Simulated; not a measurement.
# Stack of honeycomb BAs under 1T-NiS2, upper layer turned by 180° in a perpendicular field, part 2 of 2

Wanted: the out-of-plane response of the stack of honeycomb BAs under 1T-NiS2, upper layer turned by 180°. A positive field points along +c.

Plane-wave DFT, PBE-D3(BJ), built-in PAW.

So far. Step 2 (Relaxation): The lattice constant a goes from 3.370 to 3.352 Å.

### 3. Single point, field 0, start network

A sawtooth potential applies the field, turning back in the middle of the vacuum. With the dipole correction the typed value is the field outside the slab. The induced dipole is small, so the SCF threshold is tight.

The cell differs from the one that the last finished run ended in (c 41.037 → 23.617 Å).

Input file input.yaml:

```yaml
crystal:
  lattice:
    - [3.3520478912, 0.0, 0.0]
    - [-1.6760239456, 2.9029586284, 0.0]
    - [0.0, 0.0, 23.6165861672]
  atoms:
    - { symbol: As, position: [0.6666666667, 0.3333333333, 0.3852445128] }
    - { symbol: B, position: [0.3333333333, 0.6666666667, 0.3810881021] }
    - { symbol: S, position: [0.6666666667, 0.3333333333, 0.5204429462] }
    - { symbol: Ni, position: [0.3333333333, 0.6666666667, 0.5695334949] }
    - { symbol: S, position: [0.0, 0.0, 0.6189118979] }
kpoints:
  mp_grid: { grid: [18, 18, 1] }
  band_path:
    path: [[0, 0, 0], [0.5, 0, 0], [0.33333333, 0.33333333, 0], [0, 0, 0]]
    npoints: 16
hamiltonian:
  xc: pbe
  dispersion: d3bj
scf:
  occupations: { method: fermi_dirac, width: 0.02585 }
  convergence: { dr2_threshold: 1.0e-10 }
efield:
  axis: 3
  dipole_correction: true
  ramp_position: 0.97
  ramp_width: 0.06
  amplitude: 0
output:
  dos: { projected: true, e_range: [-6, 5] }
  write_potential: true
  write_density: true
  volumetric_format: npy
  elf: true
```

Started as:

```
$ dft run input.yaml --threads 2 --pin off --max-ram 3072MiB --backend cpu --events-out ev --progress --plain --runs-dir out
```

Numbers of over 12 decimals in the logs are rounded to 6 here.

Log:

```text
[...]
Crystal: 5 atoms, lattice volume = 229.810 Å³
Basis set: ecut = 420 eV, 4543 PW (Γ)
Bands: 29, of which v1, the nominal top of the filled ones, is band 24 counted from 1 (23 counted from 0)
Symmetry: 6 space group operations
[...]
k-points: 37 of 324 (time reversal used)
[...]
SCF iter   1: F=—  HF=-12657.111652 eV  |F-HF|=—  |Δ(HF+E_count)|=         —  Δρ=6.20e-3  dr2=1.43e-1  ethr=1.77e-3  p=-0.079 e·Å  D=-6.20e-2 V/Å  ΔV_dip=1.47 eV  dr2_dipole=2.73e-2  V_vac-E_F(+/−)=5.78/4.32 eV  ⟨swp⟩=10.0  Hψ=5713  notcnv=0
efield: sawtooth ramp at fractional position 0.9700 (set: `efield.ramp_position`, or a place that a band, a saddle search or an elastic batch's reference lends), width 0.0600; the density the first Hamiltonian is built on has a dipole p = -0.079 e·Å; the dipole correction subtracts the counter field D = -6.20e-2 V/Å, which shifts the + side's vacuum level by +1.47 eV against the − side's; the planar-averaged density in the ramp window peaks in size at 2.8e-5 e/Å³
[...]
SCF iter   2: F=—  HF=-12657.578061 eV  |F-HF|=—  |Δ(HF+E_count)|=   4.66e-1  Δρ=3.93e-2  dr2=9.16e0  ethr=2.99e-4  p=0.053 e·Å  D=4.17e-2 V/Å  ΔV_dip=-0.98 eV  dr2_dipole=2.43e0  V_vac-E_F(+/−)=5.29/6.28 eV  ⟨swp⟩=4.2  Hψ=2562  notcnv=0  defer=18  recentre
[...]
SCF iter  13: F=-12657.101981 eV  HF=-12657.101981 eV  |F-HF|=7.28e-12  |Δ(HF+E_count)|=  5.46e-12  Δρ=5.35e-8  dr2=1.12e-11  ethr=1.00e-12  p=-0.043 e·Å  D=-3.39e-2 V/Å  ΔV_dip=0.80 eV  dr2_dipole=2.04e-12  V_vac-E_F(+/−)=5.54/4.74 eV  ⟨swp⟩=6.2  Hψ=2925  notcnv=0
SCF 1 converged in 13 iterations: F = -12657.101981 eV  dr2 = 1.12e-11
[...]
NSCF: frozen V_eff on 49 k-points
efield: sawtooth ramp at fractional position 0.9700 (kept from the solve that this one continues, or follows in the run), width 0.0600; the density the first Hamiltonian is built on has a dipole p = -0.043 e·Å; the dipole correction subtracts the counter field D = -3.39e-2 V/Å, which shifts the + side's vacuum level by +0.80 eV against the − side's; the planar-averaged density in the ramp window peaks in size at 1.2e-5 e/Å³
[...]
SCF converged after 13 iterations
Free energy (F): -12657.101981 eV
[...]
Internal energy: -12657.101981 eV  (E = F + TS)
E sigma→0 (E₀):  -12657.101981 eV
Entropy (-TS):   -0.000000 eV (-0.000 meV/atom)
Fermi energy:    -0.161299 eV
Dipole field:    D = -0.033907 V/Å  (p = -0.043062 e·Å, saw-weighted, corrected)
Work function:   Φ+ = 5.5388 eV   Φ− = 4.7380 eV
Levels:          The Fermi level and band energies are counted from a zero that moves with the ramp; work functions are not
[...]
--- Band table (eV; the first three rows and the last of 37) ---
  k-point 0: bands = [... 20 lower, -1.7028, -1.0763, -0.5400, -0.5400, 1.3658, 1.3658, 3.6369, 3.8381, ... 1 higher]
  k-point 1: bands = [... 20 lower, -1.7524, -1.0226, -0.6630, -0.5746, 1.1969, 1.3401, 3.7226, 3.8923, ... 1 higher]
  k-point 2: bands = [... 20 lower, -1.9186, -0.9793, -0.8282, -0.6838, 0.7865, 1.2811, 3.6640, 4.0391, ... 1 higher]
  k-point 36: bands = [... 20 lower, -2.6424, -2.0174, -1.8572, -0.4318, 0.3533, 0.3629, 0.7464, 5.7909, ... 1 higher]
```

It took 48 s on 2 threads of AMD EPYC (Zen 3), shared host; peak memory 0.64 GiB; 92 s of CPU time.

Numbers from this step:

| Item | Value |
| --- | --- |
| dipole along the normal | -0.04306 e·Å |
| gap along the path | 0.5799 eV |
| smallest direct gap along the path | 0.7851 eV |
| step between the vacuum levels | 0.8008 eV |
| ionisation energy, upper face | 5.809 eV |
| electron affinity, upper face | 5.229 eV |
| ionisation energy, lower face | 5.009 eV |
| gap, the smaller of path and mesh | 0.5799 eV |

Running mean over a fixed 2.5 Å (it still follows the layers) of the planar mean; the ramp of the sawtooth is left out. The electron's electrostatic potential energy less the Fermi level by z:

```
z (Å)  electron's electrostatic potential energy less the Fermi level (eV)
  3.0                                                                 4.74
  3.5                                                                 4.74
  4.0                                                                 4.74
  4.5                                                                 4.74
  5.0                                                                 4.73
  5.5                                                                 4.72
  6.0                                                                 4.68
  6.5                                                                 4.51
  7.0                                                                 3.78
  7.5                                                                 1.54
  8.0                                                                -1.47
  8.5                                                                -3.76
  9.0                                                                -4.65
  9.5                                                                -4.20
 10.0                                                                -2.17
 10.5                                                               0.0540
 11.0                                                                0.348
 11.5                                                                -1.09
 12.0                                                                -3.68
 12.5                                                                -6.66
 13.0                                                                -8.64
 13.5                                                                -9.02
 14.0                                                                -8.33
 14.5                                                                -5.97
 15.0                                                                -2.78
 15.5                                                               0.0976
 16.0                                                                 2.68
 16.5                                                                 4.68
 17.0                                                                 5.35
 17.5                                                                 5.50
 18.0                                                                 5.53
 18.5                                                                 5.54
 19.0                                                                 5.54
 19.5                                                                 5.54
 20.0                                                                 5.54
 20.5                                                                 5.54
```

The density of states has structure finer than the step of the table below, so its rows give means over 0.25 eV, whole bins alone (the curve runs from -6 to 2.3 eV). Peaks (eV: height): -5.090: 8.75, -4.900: 8.48, -3.930: 10.4, -2.550: 9.99, -2.280: 15.9, -2.140: 11.5, 1.000: 8.66.

Table of density of states by energy, zero at the Fermi level of the run, which the smearing sets inside the gap; means over each step:

energy (eV), density of states (states/eV a cell) and a bar:
```
    -5.75        2.1 ########
    -5.50        3.1 #############
    -5.25        4.1 #################
    -5.00        5.7 #######################
    -4.75        2.3 #########
    -4.50        4.0 ################
    -4.25        4.7 ###################
    -4.00        5.6 #######################
    -3.75        3.8 ###############
    -3.50        4.0 ################
    -3.25        3.4 ##############
    -3.00        4.2 #################
    -2.75        3.4 ##############
    -2.50        4.7 ###################
    -2.25        7.4 ##############################
    -2.00        4.5 ##################
    -1.75        4.1 #################
    -1.50        2.8 ###########
    -1.25        2.8 ###########
    -1.00        4.1 ################
    -0.75        3.0 ############
    -0.50        2.3 #########
    -0.25        0.1 
     0.00        0.0 
     0.25        0.3 #
     0.50        4.0 ################
     0.75        2.7 ###########
     1.00        4.9 ####################
     1.25        3.8 ###############
     1.50        1.6 #######
     1.75        0.6 ###
     2.00        0.5 ##
```

Projected DOS per atom over height of the atomic layer and energy from the Fermi level. Layers: BAs S Ni S from below.

Ten even steps from '0' (0.01 states/eV) to '9' (4.16 states/eV), each cell a mean:
```
0000
0000
0212
0323
0222
0000
0000
0202
1212
0121
0152
0171
1191
1131
1131
1131
1132
0251
0121
0323
0222
0101
```
Columns: height of the atomic layer (Å) from 9.05 to 14.6 (not evenly spaced); rows upwards: energy from the Fermi level (eV) from -5.96 to 2.23.

The electronic bands at the labelled points (eV, zero at the Fermi level of the run, which the smearing sets inside the gap):

```
  point  band 21  band 22  band 23  band 24  band 25  band 26  band 27  band 28
      Γ    -1.54    -0.92    -0.38    -0.38     1.53     1.53     3.80     4.00
halfway    -2.22    -1.40    -1.12    -0.76     0.37     1.34     3.08     4.54
      M    -2.38    -2.31    -2.08    -1.07     1.03     1.36     1.36     2.37
halfway    -2.40    -2.06    -1.71    -0.78     0.65     0.94     1.28     4.35
      K    -2.48    -1.86    -1.70    -0.27     0.51     0.52     0.91     5.95
halfway    -2.26    -1.61    -1.45    -0.64     0.58     0.83     3.98     4.60
      Γ    -1.54    -0.92    -0.38    -0.38     1.53     1.53     3.80     4.00
```

ELF in the ca plane at fractional y = 0.333, with atoms of As and S within 0.2 Å of it. It is the smooth field of the valence electrons, not physical close to the nuclei.

Values, 5 rows by 16 columns, each cell a mean:
```
0.00 0.00 0.00 0.00 0.00 0.04 0.34 0.61 0.56 0.39 0.62 0.76 0.44 0.24 0.21 0.05
0.00 0.00 0.00 0.00 0.00 0.06 0.45 0.51 0.28 0.44 0.76 0.31 0.50 0.05 0.02 0.01
0.00 0.00 0.00 0.00 0.00 0.04 0.35 0.61 0.56 0.39 0.62 0.75 0.45 0.22 0.19 0.04
0.00 0.00 0.00 0.00 0.00 0.01 0.16 0.52 0.59 0.21 0.17 0.39 0.21 0.61 0.64 0.21
0.00 0.00 0.00 0.00 0.00 0.01 0.15 0.51 0.58 0.20 0.15 0.36 0.20 0.63 0.65 0.22
```
Columns run along c (16.0 Å, from fractional 0.04 to 0.72 of the cell), rows up along a (3.4 Å). Atoms in or near the plane, at fractional coordinates: As at (0.39, 0.67), S at (0.52, 0.67).

Valence density in the ca plane at fractional y = 0.333, with atoms of As and S within 0.2 Å of it. It is the smooth field of the valence electrons, not physical close to the nuclei.

Ten steps, logarithmic in the rise over the least value, from '0' (0 e/Å³) to '9' (23 e/Å³), each cell a mean:
```
00000000012332100012332211111000000000000000
00000000024775210123333210000000000000000000
00000000126997311133223210000000000000000000
00000000125896210123333210000000000000000000
00000000013553210123333211100000000000000000
00000000012222100011222111111000000000000000
00000000001221000000111222221100000000000000
00000000001111000000011222222100000000000000
00000000011221100001111122221100000000000000
```
Columns run along c (16.0 Å, from fractional 0.21 to 0.88 of the cell), rows up along a (3.4 Å). Atoms in or near the plane, at fractional coordinates: As at (0.39, 0.67), S at (0.52, 0.67).

Electrostatic potential energy in the ca plane at fractional y = 0.333, with atoms of As and S within 0.2 Å of it. With pseudopotentials it is smooth inside the atoms' cores, unlike the true potential.

Ten even steps from '0' (-25 eV) to '9' (5 eV), each cell a mean:
```
99999999999999975324789985336788889999999999
99999999999999853673489860001689999999999999
99999999999999844996379840000589999999999999
99999999999999853894489850000689999999999999
99999999999999873333689973114788899999999999
99999999999999987556899997667778888999999999
99999999999999988778899999887666667999999999
99999999999999988778999999987666667899999999
99999999999999987767899998887777778999999999
```
Columns run along c (16.0 Å, from fractional 0.11 to 0.79 of the cell; values clipped at the 3rd and 97th percentile), rows up along a (3.4 Å). Atoms in or near the plane, at fractional coordinates: As at (0.39, 0.67), S at (0.52, 0.67).

The gap is 0.58 eV, with the valence edge 5.81 eV and the conduction edge 5.23 eV under the upper vacuum level.

### 4. Atoms held, field 0.1 V/Å

input.yaml: that of step 3 with these lines changed.

```diff
@@ -25,7 +25,6 @@
   dipole_correction: true
-  ramp_position: 0.97
-  ramp_width: 0.06
-  amplitude: 0
+  ramp_position: 0.9471
+  ramp_width: 0.1041
+  amplitude: 0.1
 output:
-  dos: { projected: true, e_range: [-6, 5] }
   write_potential: true
@@ -33,2 +32 @@
   volumetric_format: npy
-  elf: true
```

Log:

```text
[...]
Crystal: 5 atoms, lattice volume = 229.810 Å³
Basis set: ecut = 420 eV, 4543 PW (Γ)
Bands: 29, of which v1, the nominal top of the filled ones, is band 24 counted from 1 (23 counted from 0)
Symmetry: 6 space group operations
[...]
k-points: 37 of 324 (time reversal used)
[...]
k-point 0: bands = [... 20 lower, -1.6958, -1.0690, -0.5336, -0.5336, 1.3718, 1.3718, 3.5797, 3.6582, ... 1 higher]
  k-point 1: bands = [... 20 lower, -1.7459, -1.0147, -0.6569, -0.5683, 1.2030, 1.3462, 3.6459, 3.7325, ... 1 higher]
  k-point 2: bands = [... 20 lower, -1.9128, -0.9699, -0.8233, -0.6776, 0.7927, 1.2873, 3.6370, 3.8311, ... 1 higher]
  k-point 36: bands = [... 20 lower, -2.6379, -2.0153, -1.8502, -0.4472, 0.3329, 0.3600, 0.7433, 5.7611, ... 1 higher]
[key lines of the parts left out:]
SCF converged after 16 iterations
Free energy (F): -12657.099760 eV
Fermi energy:    -0.165306 eV
Dipole field:    D = -0.001072 V/Å  (p = -0.001362 e·Å, saw-weighted, corrected)
```

Elapsed: 47 s, on 2 threads; peak memory 0.62 GiB.

The dipole is -0.00136 e·Å, 0.0417 e·Å from its value without field, and the gap 0.602 eV.

### 5. Atoms held, field -0.1 V/Å

input.yaml: that of step 4 with these lines changed.

```diff
@@ -27,3 +27,3 @@
   ramp_width: 0.1041
-  amplitude: 0.1
+  amplitude: -0.1
 output:
```

Log:

```text
[...]
Crystal: 5 atoms, lattice volume = 229.810 Å³
Basis set: ecut = 420 eV, 4543 PW (Γ)
Bands: 29, of which v1, the nominal top of the filled ones, is band 24 counted from 1 (23 counted from 0)
Symmetry: 6 space group operations
[...]
k-points: 37 of 324 (time reversal used)
[...]
k-point 0: bands = [... 20 lower, -1.7091, -1.0828, -0.5455, -0.5455, 1.3606, 1.3606, 3.6656, 4.0245, ... 1 higher]
  k-point 1: bands = [... 20 lower, -1.7582, -1.0297, -0.6682, -0.5801, 1.1917, 1.3350, 3.7527, 4.0768, ... 1 higher]
  k-point 2: bands = [... 20 lower, -1.9237, -0.9881, -0.8322, -0.6891, 0.7811, 1.2759, 3.6901, 4.2264, ... 1 higher]
  k-point 36: bands = [... 20 lower, -2.6461, -2.0188, -1.8632, -0.4164, 0.3473, 0.3929, 0.7506, 5.8202, ... 1 higher]
[key lines of the parts left out:]
SCF converged after 16 iterations
Free energy (F): -12657.108375 eV
Fermi energy:    -0.156603 eV
Dipole field:    D = -0.066778 V/Å  (p = -0.084808 e·Å, saw-weighted, corrected)
```

Elapsed: 46 s, on 2 threads; peak memory 0.62 GiB.

The dipole is -0.0848 e·Å, -0.0417 e·Å from its value without field, and the gap 0.559 eV.

### 6. Response, atoms held

This step: plane-wave DFT, PBE-D3(BJ), built-in PAW; response to a field along the normal, atoms held.

The dipoles give the slope, and the difference of two potentials shows where the field is screened.

This step gave:

- equivalent conductor thickness p/(ε₀AE): 7.759 Å
- distance between the outer atoms: 5.617 Å

The dipole of the cell by applied field:

```
applied field (V/Å)  dipole of the cell (e·Å)
            -0.1000                   -0.0848
             0.0000                   -0.0431
             0.1000                  -0.00136
```

Local field over the applied field, running mean. From the potentials at -0.1 and 0.1 V/Å; running mean over 2.8 Å. Local field over applied field against z:

z (Å), local field over applied field and a bar:
```
     4.13      0.999 ##############################
     4.58      0.997 ##############################
     5.02      0.991 ##############################
     5.31      0.984 ##############################
     5.76      0.961 #############################
     6.20      0.912 ###########################
     6.64      0.821 #########################
     7.08      0.687 #####################
     7.38      0.587 #################
     7.82      0.442 #############
     8.27      0.305 #########
     8.71      0.184 #####
     9.15      0.106 ###
     9.59      0.083 ##
     9.89      0.090 ##
    10.33      0.102 ###
    10.78      0.100 ###
    11.22      0.095 ###
    11.66      0.085 ##
    11.96      0.072 ##
    12.40      0.043 #
    12.84      0.018 
    13.28      0.012 
    13.73      0.029 #
    14.02      0.057 #
    14.47      0.136 ####
    14.91      0.253 #######
    15.35      0.394 ############
    15.79      0.542 ################
    16.24      0.686 ####################
    16.53      0.774 #######################
    16.97      0.881 ##########################
    17.42      0.945 ############################
    17.86      0.976 #############################
    18.30      0.990 ##############################
    18.60      0.995 ##############################
    19.04      0.998 ##############################
    19.48      0.999 ##############################
```

Electrons, planar mean, per unit field. Table of induced electron density by z:

z (Å), induced electron density (e/Å³ per V/Å) and a bar from the least value:
```
     4.13    0.00000 ##############
     4.58    0.00001 ##############
     5.02    0.00003 ##############
     5.31    0.00006 ##############
     5.76    0.00015 ##############
     6.20    0.00037 ###############
     6.64    0.00086 #################
     7.08    0.00183 #####################
     7.38    0.00276 #########################
     7.82    0.00390 ##############################
     8.27    0.00283 ##########################
     8.71   -0.00012 #############
     9.15   -0.00018 #############
     9.59    0.00037 ###############
     9.89   -0.00053 ############
    10.33   -0.00106 #########
    10.78   -0.00032 ############
    11.22    0.00067 #################
    11.66    0.00106 ##################
    11.96    0.00068 #################
    12.40    0.00011 ##############
    12.84    0.00005 ##############
    13.28    0.00017 ##############
    13.73   -0.00002 ##############
    14.02   -0.00021 #############
    14.47   -0.00092 ##########
    14.91   -0.00135 ########
    15.35   -0.00329 
    15.79   -0.00329 
    16.24   -0.00193 ######
    16.53   -0.00118 #########
    16.97   -0.00053 ############
    17.42   -0.00022 #############
    17.86   -0.00009 #############
    18.30   -0.00003 ##############
    18.60   -0.00002 ##############
    19.04   -0.00001 ##############
    19.48    0.00000 ##############
```

The smaller of the gaps on the path and on the k-mesh, counted as 0 under 0.03 eV. Gap against applied field:

```
applied field (V/Å)  gap (eV)
            -0.1000     0.559
             0.0000     0.580
             0.1000     0.602
```

By hand: between -0.1 and 0.1 V/Å the dipole changes by 0.08345 e·Å, a slope of 0.4172 e·Å²/V. A perfect conductor of thickness t has p = ε₀AEt, so t = 180.95 × 0.4172 / 9.731 = 7.76 Å (e/ε₀ = 180.95 V·Å, A in Å²).

The induced dipole is that of a conductor 7.76 Å thick.

### 7. Summary of results

| Quantity | Value |
| --- | --- |
| gap without field | 0.580 eV |
| ionisation energy, upper face | 5.81 eV |
| electron affinity, upper face | 5.23 eV |
| step between the vacuum levels | 0.801 eV |
| equivalent conductor thickness, atoms held | 7.76 Å |

In words: The induced dipole equals that of a perfect conductor 7.76 Å thick, while the outer atoms lie 5.62 Å apart; an out-of-plane ε follows only once a thickness t is chosen, by 1 − 1/ε = 7.76 Å / t. The two faces differ: the vacuum level above lies 0.80 eV higher than the one below. The gap goes from 0.58 eV to 0.56 eV at -0.1 V/Å. Semilocal functionals give gaps that are too small, and excitons are not included. The main runs have no spin polarisation; a magnetic state could lie lower and would change these results. Spin-orbit coupling is left out.

[Logs are printed without paths, hosts, clocks, repeated set-up lines and the standing remarks that a program may print on its own settings, such as how far it seeks lower states.]

[Hosts, paths, dates, database ids (printed as entryN), source tags and the programs' standing remarks are cut or masked in the printed files.]

[Maps of the electrostatic potential energy from the program leave out the sawtooth potential of an applied field or a dipole correction, so their vacuum need not be flat; planar profiles and work functions include it.]

[The density of states shown here was stored with 400 of the rows of the run's finer table, so its peaks can read low, often by over a quarter, or be missed, and its means over a window can be off by a tenth or more.]
